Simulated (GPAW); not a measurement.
# Work function of ZrGe2P4 monolayer at several levels, part 2 of 2

Aim: the work function of both faces of ZrGe2P4 monolayer, and its spread over functionals and bases.

GPAW 26.7.0; GPAW, PAW setups; layer in a repeated cell with vacuum, relaxation of atoms and in-plane cell (the session's first sound run).

So far, upper work function (eV): step 3 (plane waves, PBE) 5.59; step 4 (revPBE) 5.51; step 5 (LDA) 5.80; step 6 (GPAW, PAW setups) 5.78.

### 7. Self-consistent run: xc = "vdW-DF2"

Level of this step: GPAW, PAW setups; slab in vacuum (GPAW).

The same geometry under vdW-DF2, to see how far the functional moves the levels against the vacuum (the van der Waals functionals take revPBE setups).

The input, run.py:

```python
import json
import numpy as np
from ase import Atoms
from gpaw import GPAW, PW

slab = Atoms(
    ['P', 'Ge', 'P', 'Zr', 'P', 'Ge', 'P'],
    positions=[
        [-0.00000, 0.00000, 9.00000],
        [0.00000, 2.15720, 10.03934],
        [-0.00000, 2.15720, 12.38629],
        [-0.00000, -0.00000, 13.87462],
        [-0.00000, 2.15720, 15.36297],
        [-0.00000, 2.15720, 17.70991],
        [0.00000, -0.00000, 18.74926]],
    cell=[[3.73638, -0.0, 0.0], [-1.86819, 3.2358, 0.0], [0.0, 0.0, 27.7493]],
    pbc=[True, True, False])

slab.calc = GPAW(mode=PW(400), xc='vdW-DF2', kpts={'size': (9, 9, 1), 'gamma': True},
                 occupations={'name': 'fermi-dirac', 'width': 0.05}, nbands='200%',
                 convergence={'density': 1e-05}, maxiter=200,
                 poissonsolver={'dipolelayer': 'xy'},
                 symmetry={'tolerance': 1e-3}, txt='slab.txt')
result = {}
energy = slab.get_potential_energy()
fermi = slab.calc.get_fermi_level()
v = slab.calc.get_electrostatic_potential().mean((0, 1)) - fermi
n = slab.calc.get_pseudo_density().mean((0, 1))
L = slab.cell[2, 2]
z = np.arange(len(v)) * L / len(v)
low, high = slab.positions[:, 2].min(), slab.positions[:, 2].max()
below, above = np.interp([low - 6.8, high + 6.8], z, v)
slopes = [np.interp(x, z, np.gradient(v, z)) for x in (low - 6.8, high + 6.8)]
eps = np.array([[slab.calc.get_eigenvalues(k, s) for k in range(len(slab.calc.get_ibz_k_points()))]
                for s in range(slab.calc.get_number_of_spins())]) - fermi
top, bottom = eps[eps < 0].max(), eps[eps > 0].min()
dipole = slab.get_dipole_moment()[2]
print(f'energy {energy:.4f} eV, Fermi level {fermi:.4f} eV, dipole {dipole:.5f} e A')
print(f'potential 6.8 A off the faces, from the Fermi level: lower {below:.4f} eV, upper {above:.4f} eV')
print(f'slope of the potential there: lower {slopes[0]:.5f}, upper {slopes[1]:.5f} eV/A')
print(f'nearest levels on the mesh: {top:.4f} and {bottom:.4f} eV')
print('magnetic moment', round(slab.get_magnetic_moment(), 3))
result.update(energy=energy, fermi=fermi, dipole=dipole, below=below, above=above, slopes=slopes, edges=[top, bottom],
              z=z.tolist(), v=v.tolist(), n=n.tolist(), positions=slab.positions.tolist(),
              forces=slab.get_forces(apply_constraint=False).tolist(), moments=slab.get_magnetic_moments().tolist())
json.dump(result, open('result.json', 'w'))
```

Started as:

```sh
$ OMP_NUM_THREADS=1 OPENBLAS_NUM_THREADS=1 python run.py
```

The log of the run:

```text
energy -343.5987 eV, Fermi level -0.7315 eV, dipole 0.00078 e A
potential 6.8 A off the faces, from the Fermi level: lower 5.8914 eV, upper 5.9060 eV
slope of the potential there: lower -0.00009, upper 0.00009 eV/A
nearest levels on the mesh: -0.1931 and 0.2212 eV
magnetic moment 0.0
```

Elapsed: 98 s, on 1 thread of Intel Xeon Platinum 8259CL at 2.50GHz (Skylake/Cascade Lake), shared host; peak memory 0.48 GiB.

Numbers from this step:

- dipole along the normal: 7.81e-4 e·Å
- levels nearest the Fermi level on the mesh: -0.1931, 0.2212 eV from the Fermi level
- upper work function: 5.906 eV
- lower work function: 5.891 eV

The electrostatic potential energy of an electron (without an applied field's), less the Fermi level, planar mean oscillates, so the rows of the table below give means over windows of 1.73 Å about each position, cut where the curve ends. Its maxima inside the range that stand out by 2 % of the span (Å: eV): 9.5: -9.63, 11.3: 2.43, 13.0: -4.97, 14.7: -4.97, 16.5: 2.44, 18.2: -9.62. Its minima: 9.1: -12.2, 10.0: -13.1, 12.4: -10.1, 13.9: -16.6, 15.4: -10.1, 17.8: -13.1, 18.6: -12.2.

Electrostatic potential energy of an electron (without an applied field's), less the Fermi level, planar mean against z; means over each step:

z (Å), electrostatic potential energy of an electron (without an applied field's), less the Fermi level, planar mean (eV) and a bar from the least value:
```
     0.86        5.9 ##############################
     2.59        5.9 ##############################
     4.32        5.9 ##############################
     6.05        5.9 ##############################
     7.78        3.1 #########################
     9.51      -10.8 
    11.24       -0.7 ##################
    12.97       -9.0 ###
    14.70       -9.4 ###
    16.43       -0.7 ##################
    18.16      -10.7 
    19.89        2.6 ########################
    21.62        5.9 ##############################
    23.35        5.9 ##############################
    25.08        5.9 ##############################
    26.81        5.9 ##############################
```

The upper face's work function is 5.906 eV, against 5.592 eV in the first plane-wave PBE run at this geometry.

### 8. Self-consistent run: xc = "RPBE"

The same geometry under RPBE, to see how far the functional moves the levels against the vacuum.

Changes to run.py since step 7:

```diff
@@ -18,3 +18,3 @@
 
-slab.calc = GPAW(mode=PW(400), xc='vdW-DF2', kpts={'size': (9, 9, 1), 'gamma': True},
+slab.calc = GPAW(mode=PW(400), xc='RPBE', kpts={'size': (9, 9, 1), 'gamma': True},
                  occupations={'name': 'fermi-dirac', 'width': 0.05}, nbands='200%',
```

The log of the run:

```text
energy -37.4829 eV, Fermi level -0.4905 eV, dipole 0.00078 e A
potential 6.8 A off the faces, from the Fermi level: lower 5.4974 eV, upper 5.5120 eV
slope of the potential there: lower -0.00009, upper 0.00009 eV/A
nearest levels on the mesh: -0.1229 and 0.1631 eV
magnetic moment 0.0
```

Wall time 75 s (1 thread); peak memory 0.27 GiB.

This step gave:

- levels nearest the Fermi level on the mesh: -0.1229, 0.1631 eV from the Fermi level
- upper work function: 5.512 eV
- lower work function: 5.497 eV

The upper face's work function is 5.512 eV, against 5.592 eV in the first plane-wave PBE run at this geometry.

### 9. Real-space grid: mode = "fd"

A real-space grid is a second complete basis, so it checks the plane-wave result.

Changes to run.py since step 8:

```diff
@@ -3,3 +3,3 @@
 from ase import Atoms
-from gpaw import GPAW, PW
+from gpaw import GPAW
 
@@ -18,3 +18,3 @@
 
-slab.calc = GPAW(mode=PW(400), xc='RPBE', kpts={'size': (9, 9, 1), 'gamma': True},
+slab.calc = GPAW(mode='fd', h=0.18, xc='PBE', kpts={'size': (9, 9, 1), 'gamma': True},
                  occupations={'name': 'fermi-dirac', 'width': 0.05}, nbands='200%',
```

The log of the run:

```text
energy -39.7752 eV, Fermi level -5.5836 eV, dipole -0.00098 e A
potential 6.8 A off the faces, from the Fermi level: lower 5.5763 eV, upper 5.5909 eV
slope of the potential there: lower -0.00000, upper 0.00000 eV/A
nearest levels on the mesh: -0.0938 and 0.1354 eV
magnetic moment 0.0
```

Wall time 4.1 min (1 thread); peak memory 0.71 GiB.

Numbers from this step:

- dipole along the normal: -9.77e-4 e·Å
- levels nearest the Fermi level on the mesh: -0.09375, 0.1354 eV from the Fermi level
- upper work function: 5.591 eV
- lower work function: 5.576 eV

The upper face's work function is 5.591 eV, against 5.592 eV in the first plane-wave PBE run at this geometry.

### 10. Atomic orbitals: mode = "lcao"

Atom-centred orbitals end a few angstrom from the surface, which tests how much the density's tail matters.

Changes to run.py since step 9:

```diff
@@ -18,4 +18,4 @@
 
-slab.calc = GPAW(mode='fd', h=0.18, xc='PBE', kpts={'size': (9, 9, 1), 'gamma': True},
-                 occupations={'name': 'fermi-dirac', 'width': 0.05}, nbands='200%',
+slab.calc = GPAW(mode='lcao', basis='dzp', h=0.18, xc='PBE', kpts={'size': (9, 9, 1), 'gamma': True},
+                 occupations={'name': 'fermi-dirac', 'width': 0.05}, nbands='120%',
                  convergence={'density': 1e-05}, maxiter=200,
```

The log of the run:

```text
energy -38.5664 eV, Fermi level -5.3649 eV, dipole -0.00098 e A
potential 6.8 A off the faces, from the Fermi level: lower 5.3576 eV, upper 5.3722 eV
slope of the potential there: lower 0.00000, upper 0.00000 eV/A
nearest levels on the mesh: -0.0870 and 0.1295 eV
magnetic moment 0.0
```

The job ended after 3.2 min (1 thread; peak memory 0.33 GiB).

Numbers from this step:

| Quantity | Value |
| --- | --- |
| dipole along the normal | -9.78e-4 e·Å |
| levels nearest the Fermi level on the mesh | -0.08702, 0.1295 eV from the Fermi level |
| upper work function | 5.372 eV |
| lower work function | 5.358 eV |

The electrostatic potential energy of an electron (without an applied field's), less the Fermi level, planar mean oscillates, so the rows of the table below give means over windows of 1.78 Å about each position, cut where the curve ends. Its maxima inside the range that stand out by 2 % of the span (Å: eV): 9.5: -9.84, 11.3: 2.55, 13.0: -4.96, 14.8: -4.96, 16.5: 2.56, 18.2: -9.83. Its minima: 9.1: -12.4, 10.0: -13.1, 12.5: -10.1, 13.9: -16.4, 15.3: -10.1, 17.8: -13.1, 18.7: -12.4.

Electrostatic potential energy of an electron (without an applied field's), less the Fermi level, planar mean against z; means over each step:

```tsv
z (Å)	electrostatic potential energy of an electron (without an applied field's), less the Fermi level, planar mean (eV)
0.89	5.36
2.67	5.36
4.45	5.36
6.23	5.35
8.01	0.925
9.79	-10.1
11.57	-1.57
13.35	-10.2
15.13	-6.67
16.91	-2.64
18.69	-8.28
20.47	4.75
22.25	5.37
24.03	5.37
25.81	5.37
27.59	5.37
```

The upper face's work function is 5.372 eV, against 5.592 eV in the first plane-wave PBE run at this geometry.

### 11. The ladder

Times are for 1 thread of Intel Xeon Platinum 8259CL at 2.50GHz (Skylake/Cascade Lake), shared host. Results by setting:

```tsv
no.	run	upper work function (eV)	lower work function (eV)	time	memory (GiB)
1	pw	5.592	5.577	73 s	0.27
2	revPBE	5.508	5.493	73 s	0.27
3	LDA	5.795	5.780	69 s	0.27
4	optPBE vdW	5.785	5.770	98 s	0.48
5	vdW DF2	5.906	5.891	98 s	0.48
6	RPBE	5.512	5.497	75 s	0.27
7	fd	5.591	5.576	4.1 min	0.71
8	lcao	5.372	5.358	3.2 min	0.33
```

### 12. Side by side

Results and costs are gathered.

This step: comparison of work functions, dipole and cost (GPAW 26.7.0).

Ladder, by row:

```tsv
step	code	work function, upper (eV)	work function, lower (eV)	dipole (e Å)	wall time (s)	peak memory (GiB)	threads
pw	GPAW	5.592	5.577	7.88e-4	72.59	0.27	1
revPBE	GPAW	5.508	5.493	7.83e-4	72.58	0.27	1
LDA	GPAW	5.795	5.78	8.05e-4	69.23	0.27	1
optPBE-vdW	GPAW	5.785	5.77	7.83e-4	98.34	0.48	1
vdW-DF2	GPAW	5.906	5.891	7.81e-4	97.6	0.48	1
RPBE	GPAW	5.512	5.497	7.81e-4	74.55	0.27	1
fd	GPAW	5.591	5.576	-9.77e-4	243.5	0.71	1
lcao	GPAW	5.372	5.358	-9.78e-4	192.6	0.33	1
```

### 13. A changed run

One more run, with changed settings.

This step: GPAW, PAW setups; slab in vacuum (GPAW 26.7.0).

Changes to run.py since step 10:

```diff
@@ -3,3 +3,3 @@
 from ase import Atoms
-from gpaw import GPAW
+from gpaw import GPAW, PW
 
@@ -18,5 +18,5 @@
 
-slab.calc = GPAW(mode='lcao', basis='dzp', h=0.18, xc='PBE', kpts={'size': (9, 9, 1), 'gamma': True},
-                 occupations={'name': 'fermi-dirac', 'width': 0.05}, nbands='120%',
-                 convergence={'density': 1e-05}, maxiter=200,
+slab.calc = GPAW(mode=PW(400), xc='PBE', kpts={'size': (9, 9, 1), 'gamma': True},
+                 occupations={'name': 'fermi-dirac', 'width': 0.05}, nbands='200%',
+                 convergence={'density': 1e-05}, maxiter=50,
                  poissonsolver={'dipolelayer': 'xy'},
@@ -31,4 +31,4 @@
 low, high = slab.positions[:, 2].min(), slab.positions[:, 2].max()
-below, above = np.interp([low - 6.8, high + 6.8], z, v)
-slopes = [np.interp(x, z, np.gradient(v, z)) for x in (low - 6.8, high + 6.8)]
+below, above = np.interp([low - 1.0, high + 1.0], z, v)
+slopes = [np.interp(x, z, np.gradient(v, z)) for x in (low - 1.0, high + 1.0)]
 eps = np.array([[slab.calc.get_eigenvalues(k, s) for k in range(len(slab.calc.get_ibz_k_points()))]
@@ -38,3 +38,3 @@
 print(f'energy {energy:.4f} eV, Fermi level {fermi:.4f} eV, dipole {dipole:.5f} e A')
-print(f'potential 6.8 A off the faces, from the Fermi level: lower {below:.4f} eV, upper {above:.4f} eV')
+print(f'potential 1.0 A off the faces, from the Fermi level: lower {below:.4f} eV, upper {above:.4f} eV')
 print(f'slope of the potential there: lower {slopes[0]:.5f}, upper {slopes[1]:.5f} eV/A')
```

The log of the run:

```text
energy -39.7539 eV, Fermi level -0.5827 eV, dipole 0.00079 e A
potential 1.0 A off the faces, from the Fermi level: lower 3.3426 eV, upper 3.3570 eV
slope of the potential there: lower -6.33092, upper 6.33154 eV/A
nearest levels on the mesh: -0.0948 and 0.1358 eV
magnetic moment 0.0
```

It took 70 s on 1 thread; peak memory 0.27 GiB.

The run finished. A setting was moved off its sound value on purpose, so it serves as a test and not as the result.

The fault put into the input: the potential probed 1 A off the face (probe = 1.0).

### 14. What came out

- work function, upper and lower face: 5.592 and 5.577 eV
- dipole along the normal: 7.9e-4 e Å, near the numerical noise

In words: With plane waves and PBE the work function is 5.59 eV on the upper face and 5.58 eV on the lower. Over the sound runs of the table the upper face's work function spans 5.372 (lcao) to 5.906 eV (vdW-DF2). Atomic orbitals miss the plane-wave value by -0.22 eV, since they describe the tail of the density in the vacuum poorly. The starting lattice was a guess from atomic radii; the relaxation moved it by 4 %. The small printed dipole stands for a step of -12 meV from the lower to the upper face, and the probes find 15 meV; values this small are near the numerical noise of both. The layer's cell and atoms come from the relaxation; spin-orbit coupling and temperature are left out.

[Logs are printed without paths, hosts, clocks, repeated set-up lines and the standing remarks that a program may print on its own settings, such as how far it seeks lower states.]

[Hosts, paths, dates, database ids (printed as entryN), source tags and the programs' standing remarks are cut or masked in the printed files.]
